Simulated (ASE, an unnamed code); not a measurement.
# A ladder of settings on C(100)/TiO2(101) interface (120 atoms)

One fixed geometry of C(100)/TiO2(101) interface (120 atoms) is solved on a ladder of settings. A setting counts as converged where the r.m.s. difference of forces stays under 1 % of the r.m.s. force.

Method: Kohn-Sham DFT, PBE, PAW (set soft_2), plane waves, in the unnamed code.

### 1. The structure

The cell holds 120 atoms: 72 C, 16 Ti and 32 O. Its edges and angles: a = 10.239 Å, b = 7.570 Å, c = 23.581 Å, α = 90.0°, β = 90.0°, γ = 90.0°. It derives from C and TiO2. Diamond-structure C(100), 3 repeat layers, 12 surface cells, strained +1.49 and +0.04 %; anatase TiO2(101), 2 layers, 2 cells, +0.00 and +0.00 %; outer planes 1.29 Å apart, 12 Å of vacuum above; not relaxed, displaced by a Gaussian of 0.02 Å. Regions: C, 72 atoms (72 C); TiO2, 48 atoms (16 Ti and 32 O). Vacuum lies along c.

Limits known from the start: The host structure and its lattice constant were typed by rule, without a check against the phase diagram. The main run has no spin polarisation, so moments on Ti can't form in it, and no Hubbard term.

### 2. Plane-wave single point

The first run fixes the reference, at a cutoff of 420 eV.

The input, input.yaml:

```yaml
crystal:
  lattice:
    - [10.2393, 0.0, 0.0]
    - [0.0, 7.57, 0.0]
    - [0.0, 0.0, 23.58071]
  atoms:
    - { symbol: C, position: [0.74716, 0.669, 0.25503] }
    - { symbol: C, position: [0.62618, 0.33047, 0.29072] }
    - { symbol: C, position: [0.6247, 0.50235, 0.32765] }
    - { symbol: C, position: [0.74999, 0.50158, 0.36699] }
    - { symbol: C, position: [0.74831, 0.33484, 0.40488] }
    - { symbol: C, position: [0.62311, 0.66644, 0.44259] }
    - { symbol: C, position: [0.74804, 0.3354, 0.255] }
    - { symbol: C, position: [0.62051, 0.99873, 0.2922] }
    - { symbol: C, position: [0.62637, 0.16823, 0.33087] }
    - { symbol: C, position: [0.74745, 0.16362, 0.36719] }
    - { symbol: C, position: [0.748, 0.00427, 0.40513] }
    - { symbol: C, position: [0.62534, 0.33969, 0.44183] }
    - { symbol: C, position: [0.74871, 0.99991, 0.25382] }
    - { symbol: C, position: [0.62541, 0.6644, 0.29134] }
    - { symbol: C, position: [0.62371, 0.83754, 0.33071] }
    - { symbol: C, position: [0.74846, 0.82986, 0.367] }
    - { symbol: C, position: [0.75058, 0.66913, 0.40438] }
    - { symbol: C, position: [0.6227, 0.99929, 0.44306] }
    - { symbol: C, position: [0.49768, 0.66934, 0.25337] }
    - { symbol: C, position: [0.37477, 0.33511, 0.2926] }
    - { symbol: C, position: [0.37134, 0.49863, 0.32932] }
    - { symbol: C, position: [0.49938, 0.50504, 0.36733] }
    - { symbol: C, position: [0.49967, 0.33465, 0.40364] }
    - { symbol: C, position: [0.37434, 0.66618, 0.44238] }
    - { symbol: C, position: [0.49668, 0.33381, 0.25419] }
    - { symbol: C, position: [0.37064, 0.99689, 0.29119] }
    - { symbol: C, position: [0.37266, 0.165, 0.32985] }
    - { symbol: C, position: [0.5002, 0.16353, 0.36655] }
    - { symbol: C, position: [0.49972, 0.99792, 0.405] }
    - { symbol: C, position: [0.37662, 0.33037, 0.44153] }
    - { symbol: C, position: [0.50089, 0.00163, 0.25453] }
    - { symbol: C, position: [0.37379, 0.66754, 0.29173] }
    - { symbol: C, position: [0.37343, 0.83777, 0.33049] }
    - { symbol: C, position: [0.49501, 0.83281, 0.36674] }
    - { symbol: C, position: [0.49813, 0.66937, 0.40396] }
    - { symbol: C, position: [0.37491, 0.9992, 0.44439] }
    - { symbol: C, position: [0.25062, 0.66506, 0.25564] }
    - { symbol: C, position: [0.12289, 0.33078, 0.2929] }
    - { symbol: C, position: [0.12322, 0.50157, 0.33026] }
    - { symbol: C, position: [0.24863, 0.5067, 0.36656] }
    - { symbol: C, position: [0.24624, 0.33071, 0.40521] }
    - { symbol: C, position: [0.11959, 0.66282, 0.44023] }
    - { symbol: C, position: [0.24808, 0.32902, 0.25362] }
    - { symbol: C, position: [0.12578, 0.99856, 0.29256] }
    - { symbol: C, position: [0.12683, 0.16497, 0.33112] }
    - { symbol: C, position: [0.25061, 0.16737, 0.36728] }
    - { symbol: C, position: [0.24767, 0.99762, 0.40568] }
    - { symbol: C, position: [0.12201, 0.33021, 0.44186] }
    - { symbol: C, position: [0.24738, 0.00314, 0.25517] }
    - { symbol: C, position: [0.12311, 0.66991, 0.2919] }
    - { symbol: C, position: [0.12608, 0.83299, 0.33026] }
    - { symbol: C, position: [0.24978, 0.83285, 0.36627] }
    - { symbol: C, position: [0.24966, 0.66542, 0.40517] }
    - { symbol: C, position: [0.12636, 0.00141, 0.44188] }
    - { symbol: C, position: [0.99844, 0.66905, 0.25392] }
    - { symbol: C, position: [0.87567, 0.33284, 0.29282] }
    - { symbol: C, position: [0.8724, 0.49509, 0.33008] }
    - { symbol: C, position: [0.0003, 0.50089, 0.36705] }
    - { symbol: C, position: [0.99732, 0.33466, 0.40478] }
    - { symbol: C, position: [0.87268, 0.66012, 0.44138] }
    - { symbol: C, position: [0.99535, 0.32766, 0.25665] }
    - { symbol: C, position: [0.87207, 0.99965, 0.29333] }
    - { symbol: C, position: [0.87823, 0.16686, 0.32961] }
    - { symbol: C, position: [0.00077, 0.16136, 0.36764] }
    - { symbol: C, position: [0.99795, 0.00046, 0.40566] }
    - { symbol: C, position: [0.87294, 0.34103, 0.44127] }
    - { symbol: C, position: [0.99941, 0.00063, 0.25413] }
    - { symbol: C, position: [0.87484, 0.66658, 0.29248] }
    - { symbol: C, position: [0.86987, 0.82957, 0.32904] }
    - { symbol: C, position: [0.9981, 0.83768, 0.36618] }
    - { symbol: C, position: [0.00484, 0.66463, 0.40351] }
    - { symbol: C, position: [0.87537, 0.0006, 0.44405] }
    - { symbol: Ti, position: [0.49788, 0.93786, 0.52678] }
    - { symbol: Ti, position: [0.99686, 0.69002, 0.52823] }
    - { symbol: Ti, position: [0.71133, 0.6827, 0.56506] }
    - { symbol: Ti, position: [0.21068, 0.93371, 0.56467] }
    - { symbol: O, position: [0.67584, 0.93964, 0.55879] }
    - { symbol: O, position: [0.17843, 0.68354, 0.55911] }
    [... 36 atom lines left out ...]
    - { symbol: O, position: [0.75628, 0.18454, 0.74588] }
    - { symbol: O, position: [0.25543, 0.44073, 0.7454] }
    - { symbol: O, position: [0.8965, 0.44094, 0.68232] }
    - { symbol: O, position: [0.39236, 0.18944, 0.68443] }
    - { symbol: O, position: [0.6822, 0.19001, 0.64608] }
    - { symbol: O, position: [0.18262, 0.4395, 0.64465] }
kpoints:
  mp_grid: { grid: [1, 2, 1] }
hamiltonian:
  xc: pbe
scf:
  occupations: { method: fermi_dirac, width: 0.05 }
output:
  forces: true
  populations: intrinsic
  dos:
    method: { smearing: { sigma: 0.08 } }
    de: 0.1
    projected:
      site_lists:
        C: [0, 1, 2, 3, 4, 5, 6, 7, 8, 9, 10, 11, 12, 13, 14, 15, 16, 17, 18, 19, 20, 21, 22, 23, 24, 25, 26, 27, 28, 29, 30, 31, 32, 33, 34, 35, 36, 37, 38, 39, 40, 41, 42, 43, 44, 45, 46, 47, 48, 49, 50, 51, 52, 53, 54, 55, 56, 57, 58, 59, 60, 61, 62, 63, 64, 65, 66, 67, 68, 69, 70, 71]
        O: [O]
        Ti: [Ti]
        TiO2: [72, 73, 74, 75, 76, 77, 78, 79, 80, 81, 82, 83, 84, 85, 86, 87, 88, 89, 90, 91, 92, 93, 94, 95, 96, 97, 98, 99, 100, 101, 102, 103, 104, 105, 106, 107, 108, 109, 110, 111, 112, 113, 114, 115, 116, 117, 118, 119]
  eigenvalues: true
  write_density: true
  write_potential: true
  volumetric_format: npy
  elf: true
```

Command:

```
$ dft run input.yaml --threads 4 --pin off --max-ram 8192MiB --backend cpu --events-out ev --progress --plain --runs-dir out
```

Numbers of over 12 decimals in the logs are rounded to 6 here.

The log of the run:

```text
Engine: dft, x86_64-unknown-linux-gnu
Pseudopotentials: kind: paw
Pseudopotential: C, paw, valence charge 4, recommended cutoff 420 eV (normal), C.paw
Pseudopotential: Ti, paw, valence charge 12, recommended cutoff 420 eV (normal), Ti.paw
Pseudopotential: O, paw, valence charge 6, recommended cutoff 420 eV (normal), O.paw
[... 5 lines on functional and potentials left out ...]
Crystal: 120 atoms, lattice volume = 1827.776 Å³
Basis set: ecut = 420 eV, 35757 PW (Γ), exchange–correlation on 144×108×320 points (8 copies of the dense FFT grid, shifted against one another)
Bands: 456, of which v1, the nominal top of the filled ones, is band 336 counted from 1 (335 counted from 0)
Symmetry: 1 space group operations
Space group: P1 (ITA 1), of the structure as read, at distance tolerance 1.2e-4 Å
k-points: 2
[... 7 lines on functional and potentials left out ...]
Initial density: superposition of atomic densities (neutral atoms: chi_scale 0, normalization atom), corrected by the library's trained network
Initial wavefunctions: pseudopotential atomic-orbital guess
Functional: x = pbe(κ = 0.804, μ = 0.219515), c = pbe(β = 0.066725)
SCF iter   1: F=—  HF=-76186.697899 eV  |F-HF|=—  |Δ(HF+E_count)|=         —  Δρ=1.77e-2  dr2=4.97e1  ethr=1.77e-3  ⟨swp⟩=7.0  Hψ=3924  notcnv=0  defer=169
preconditioner: auto → LDOS  [metal: Δε(μ)=0.040 eV  Ē_g=11.316 eV  σ=0.050 eV  W_gap=0.20  n_scr=382 (ndim 8)  ℏωp=20.3 eV  f_vac=0.417  D(μ)=26.52/eV (n_scr^D=126)  β→1.0]
SCF iter   2: F=—  HF=-76186.163217 eV  |F-HF|=—  |Δ(HF+E_count)|=   5.35e-1  Δρ=2.28e-2  dr2=2.68e1  ethr=1.77e-3  ⟨swp⟩=3.0  Hψ=1230  notcnv=0  defer=192
SCF iter   3: F=—  HF=-76184.659146 eV  |F-HF|=—  |Δ(HF+E_count)|=    1.50e0  Δρ=6.90e-3  dr2=1.23e0  ethr=1.77e-3  ⟨swp⟩=3.0  Hψ=1169  notcnv=0  defer=153
SCF iter   4: F=—  HF=-76184.717715 eV  |F-HF|=—  |Δ(HF+E_count)|=   5.86e-2  Δρ=7.33e-3  dr2=1.32e0  ethr=1.83e-4  ⟨swp⟩=4.0  Hψ=2705  notcnv=0  defer=157
SCF iter   5: F=—  HF=-76184.570629 eV  |F-HF|=—  |Δ(HF+E_count)|=   1.47e-1  Δρ=4.04e-3  dr2=4.17e-1  ethr=1.83e-4  ⟨swp⟩=4.5  Hψ=1946  notcnv=0  defer=153
SCF iter   6: F=—  HF=-76184.526701 eV  |F-HF|=—  |Δ(HF+E_count)|=   4.39e-2  Δρ=2.09e-3  dr2=1.13e-1  ethr=6.21e-5  ⟨swp⟩=2.5  Hψ=1459  notcnv=0  defer=153
SCF iter   7: F=—  HF=-76184.517633 eV  |F-HF|=—  |Δ(HF+E_count)|=   9.07e-3  Δρ=1.19e-3  dr2=3.85e-2  ethr=1.68e-5  ⟨swp⟩=2.0  Hψ=1325  notcnv=0  defer=153
SCF iter   8: F=—  HF=-76184.515844 eV  |F-HF|=—  |Δ(HF+E_count)|=   1.79e-3  Δρ=7.67e-4  dr2=1.63e-2  ethr=5.73e-6  ⟨swp⟩=2.0  Hψ=1348  notcnv=0  defer=153
SCF iter   9: F=—  HF=-76184.514791 eV  |F-HF|=—  |Δ(HF+E_count)|=   1.05e-3  Δρ=4.89e-4  dr2=6.45e-3  ethr=2.43e-6  ⟨swp⟩=2.5  Hψ=1200  notcnv=0  defer=153
SCF iter  10: F=—  HF=-76184.514556 eV  |F-HF|=—  |Δ(HF+E_count)|=   2.36e-4  Δρ=2.76e-4  dr2=2.03e-3  ethr=9.59e-7  ⟨swp⟩=2.5  Hψ=1228  notcnv=0  defer=153
[...]
SCF iter  12: F=—  HF=-76184.514674 eV  |F-HF|=—  |Δ(HF+E_count)|=   7.64e-5  Δρ=8.94e-5  dr2=1.82e-4  ethr=7.79e-8  ⟨swp⟩=3.0  Hψ=1269  notcnv=0  defer=153
SCF iter  13: F=—  HF=-76184.514724 eV  |F-HF|=—  |Δ(HF+E_count)|=   5.03e-5  Δρ=5.48e-5  dr2=6.59e-5  ethr=2.71e-8  ⟨swp⟩=2.5  Hψ=1178  notcnv=0  defer=153
SCF iter  14: F=—  HF=-76184.515863 eV  |F-HF|=—  |Δ(HF+E_count)|=   1.14e-3  Δρ=2.93e-5  dr2=2.17e-5  ethr=9.80e-9  ⟨swp⟩=2.5  Hψ=1483  notcnv=0  defer=153
SCF iter  15: F=—  HF=-76184.515867 eV  |F-HF|=—  |Δ(HF+E_count)|=   3.62e-6  Δρ=1.80e-5  dr2=8.71e-6  ethr=3.23e-9  ⟨swp⟩=2.0  Hψ=1249  notcnv=0  defer=153
SCF iter  16: F=—  HF=-76184.515869 eV  |F-HF|=—  |Δ(HF+E_count)|=   2.05e-6  Δρ=1.20e-5  dr2=3.71e-6  ethr=1.30e-9  ⟨swp⟩=2.0  Hψ=1223  notcnv=0  defer=153
SCF iter  17: F=—  HF=-76184.515870 eV  |F-HF|=—  |Δ(HF+E_count)|=   1.05e-6  Δρ=9.41e-6  dr2=2.23e-6  ethr=5.52e-10  ⟨swp⟩=3.0  Hψ=1224  notcnv=0  defer=153
SCF iter  18: F=—  HF=-76184.515871 eV  |F-HF|=—  |Δ(HF+E_count)|=   4.52e-7  Δρ=5.67e-6  dr2=7.87e-7  ethr=3.32e-10  ⟨swp⟩=2.5  Hψ=1175  notcnv=0  defer=153
SCF iter  19: F=—  HF=-76184.515871 eV  |F-HF|=—  |Δ(HF+E_count)|=   3.52e-7  Δρ=3.37e-6  dr2=2.89e-7  ethr=1.17e-10  ⟨swp⟩=2.0  Hψ=1232  notcnv=0  defer=153
SCF iter  20: F=—  HF=-76184.515871 eV  |F-HF|=—  |Δ(HF+E_count)|=   1.75e-7  Δρ=2.35e-6  dr2=1.48e-7  ethr=4.29e-11  ⟨swp⟩=2.0  Hψ=1202  notcnv=0  defer=153
SCF iter  21: F=-76184.515871 eV  HF=-76184.515871 eV  |F-HF|=3.49e-10  |Δ(HF+E_count)|=   6.53e-8  Δρ=1.85e-6  dr2=9.10e-8  ethr=1.49e-11  ⟨swp⟩=27.0  Hψ=8380  notcnv=0
SCF 1 converged in 21 iterations: F = -76184.515871 eV  dr2 = 9.10e-8
  greatest PAW one-centre occupation: 0.999 electrons in one spin orbital (limit 2), on the Ti atom at site 85 (counted from 0), in its partial waves of l = 0
WARN: The output density's exchange-correlation potential varies sharply where the density is thin. Do not read a vacuum level from v_tot or v_xc, or from such a field of the output density. On a cell that repeats whose density bears no net charge and no dipole along the vacuum's axis use v_es (v_loc + v_h of the components); [...]
SCF converged after 21 iterations
Free energy (F): -76184.515871 eV
Harris-Foulkes:  -76184.515871 eV  (|F-HF|=3.49e-10)
Internal energy: -76184.360612 eV  (E = F + TS)
E sigma→0 (E₀):  -76184.438242 eV
Entropy (-TS):   -0.155259 eV (-1.294 meV/atom)
Fermi energy:    2.846701 eV
--- Per-component energies (eV) ---
  E_band       = -7674.156260
  E_kinetic    = 16329.919187
  E_local      = -481117.679339  (includes V_loc(G=0)·N_el)
  E_nonlocal   = 3510.551697
  E_hartree    = 233540.590613
  E_xc         = -7354.826268
  E_vxc        = -9219.207703  (∫ρ·V_xc dr)
  E_paw        = -28897.139285  (= ΣΔE_a)
  E_vpaw       = -4259.020840  (= ΣTr[D̂ρ^β])
  E_aug_tail   = 0.080863  (compensation charges beyond the density's cutoff)
  E_ewald      = 187804.141918
  E_smearing   = -0.155259  (= −TS)
  E_closure    = -0.000000  (closes the sum)
  Σ components = -76184.515871   (vs F -76184.515871, Δ=0.00e0)
--- Forces (eV/Å), atoms counted from 1 ---
  atom   1  C      0.80482134    -0.05172523     1.81414777
  atom   2  C     -0.95645770     0.62392223    -1.43436811
  atom   3  C     -0.11341300    -0.77853228     1.55128987
  atom   4  C     -0.50067145    -0.45802304    -0.76636570
  atom   5  C     -0.25148307     0.09023707     1.76973650
  atom   6  C      0.16893334    -0.02155393    -3.45348002
  atom   7  C      0.58654200    -0.25301775     1.59717654
  atom   8  C      1.29291180     0.54975029    -2.08299878
  atom   9  C     -0.92264371    -0.69578585    -1.22455026
  atom  10  C      1.07829290     1.36928665    -0.18139837
  atom  11  C      0.27394388    -1.05310302     3.03250260
  atom  12  C     -1.23852710     0.61133810    -1.33964731
  atom  13  C     -0.21136136    -0.02729434     2.54933841
  atom  14  C     -0.82268185     1.29529624    -2.30098345
[...]
atom 119  O     -1.43107103     0.12564048     0.08258125
  atom 120  O     -1.28289036    -0.12245612     1.09989453
  max |Σ_I F_I| component: 7.05e-5 eV/Å
--- Band table (eV) ---
  k-point 0: bands = ["-55.7509", "-55.6920", "-55.6884", "-55.6576", [... 440 levels ...], "8.6580", "8.8129", "8.9480", "9.0447", "9.2288", "9.2767", "9.3229", "9.3363", "9.4369", "9.5123", "9.5991", "9.6361"]
  k-point 1: bands = ["-55.7509", "-55.6920", "-55.6884", "-55.6576", [... 440 levels ...], "8.9548", "9.0708", "9.1580", "9.3128", "9.6857", "9.7270", "9.7784", "9.8265", "9.8394", "9.9212", "9.9333", "9.9730"]
--- intrinsic populations: 120 sites ---
  site symbol       q [e]
     0      C      4.0270
     1      C      3.9938
     2      C      3.9812
[...]
119      O      6.6208
  spilling = 0.000000 (of n_electrons = 672.000000)
```

Wall time 55 s (4 threads of Intel Xeon 6975P-C (Granite Rapids), shared host); peak memory 5.1 GiB.

The program notes that it cut back its work space to fit the memory limit and the exchange-correlation potential is rough where the density is thin.

Numbers from this run:

| Quantity | Value |
| --- | --- |
| free energy | -76184.5159 eV |
| free energy per atom | -634.8710 eV/atom |
| SCF cycles | 21 |
| r.m.s. force component | 1.313 eV/Å |
| longest force | 5.142 eV/Å |
| Fermi energy | 2.847 eV |
| levels partly filled by over 2 per cent | 6 |

The r.m.s. force component of 1.3 eV/Å sets the scale for the differences below.

### 3. K-mesh 2×3×1

A denser mesh tests the sampling of the Brillouin zone.

Edit input.yaml of step 2 so:

```diff
@@ -8,3 +8,3 @@
 kpoints:
-  mp_grid: { grid: [1, 2, 1] }
+  mp_grid: { grid: [2, 3, 1] }
 hamiltonian:
@@ -26,5 +26 @@
   eigenvalues: true
-  write_density: true
-  write_potential: true
-  volumetric_format: npy
-  elf: true
```

The log of the run:

```text
[...]
Crystal: 120 atoms, lattice volume = 1827.776 Å³
Basis set: ecut = 420 eV, 35757 PW (Γ), exchange–correlation on 144×108×320 points (8 copies of the dense FFT grid, shifted against one another)
Bands: 456, of which v1, the nominal top of the filled ones, is band 336 counted from 1 (335 counted from 0)
Symmetry: 1 space group operations
[...]
k-points: 4 of 6 (time reversal used)
[...]
SCF iter   1: F=—  HF=-76187.842327 eV  |F-HF|=—  |Δ(HF+E_count)|=         —  Δρ=1.81e-2  dr2=5.53e1  ethr=1.77e-3  ⟨swp⟩=7.0  Hψ=7769  notcnv=0  defer=328
[...]
SCF iter  22: F=—  HF=-76185.295755 eV  |F-HF|=—  |Δ(HF+E_count)|=   5.95e-7  Δρ=2.58e-6  dr2=1.58e-7  ethr=6.57e-11  ⟨swp⟩=2.2  Hψ=2445  notcnv=0  defer=319
SCF iter  23: F=-76185.295755 eV  HF=-76185.295755 eV  |F-HF|=1.13e-8  |Δ(HF+E_count)|=   1.56e-7  Δρ=1.70e-6  dr2=6.38e-8  ethr=1.49e-11  ⟨swp⟩=20.8  Hψ=10359  notcnv=0
SCF 1 converged in 23 iterations: F = -76185.295755 eV  dr2 = 6.38e-8
[...]
SCF converged after 23 iterations
Free energy (F): -76185.295755 eV
[...]
Internal energy: -76185.111604 eV  (E = F + TS)
E sigma→0 (E₀):  -76185.203680 eV
Entropy (-TS):   -0.184151 eV (-1.535 meV/atom)
Fermi energy:    2.878121 eV
[...]
Σ components = -76185.295755   (vs F -76185.295755, Δ=0.00e0)
--- Forces (eV/Å), atoms counted from 1 ---
  atom   1  C      0.79455863    -0.05858510     1.75955246
  atom   2  C     -0.94958307     0.67195850    -1.41689941
  atom   3  C     -0.09594488    -0.82910031     1.55158935
  atom   4  C     -0.51928145    -0.44700044    -0.72211092
[...]
atom 120  O     -1.27589950    -0.12196006     1.06636918
  max |Σ_I F_I| component: 1.38e-4 eV/Å
--- Band table (eV) ---
[...]
--- intrinsic populations: 120 sites ---
  site symbol       q [e]
     0      C      4.0277
     1      C      3.9929
     2      C      3.9807
[...]
119      O      6.6217
  spilling = -0.000000 (of n_electrons = 672.000000)
```

Run time: 2.6 min. Hardware: 4 threads; peak memory 5.8 GiB.

Forces differ from the reference by 34 meV/Å r.m.s., 2.6 % of their size, over a tolerance of 1 %; the energy by -6.5 meV/atom. It took 2.6 min and 23 cycles; the reference's time can't be set against it, since the two runs asked for unlike analyses. This is the tighter run, so the reference isn't converged in this setting (nor is this run shown to be).

[end of part 1 of 3]

[Logs are printed without paths, hosts, clocks, repeated set-up lines and the standing remarks that a program may print on its own settings, such as how far it seeks lower states.]

[Hosts, paths, dates, database ids (printed as entryN), source tags and the programs' standing remarks are cut or masked in the printed files.]
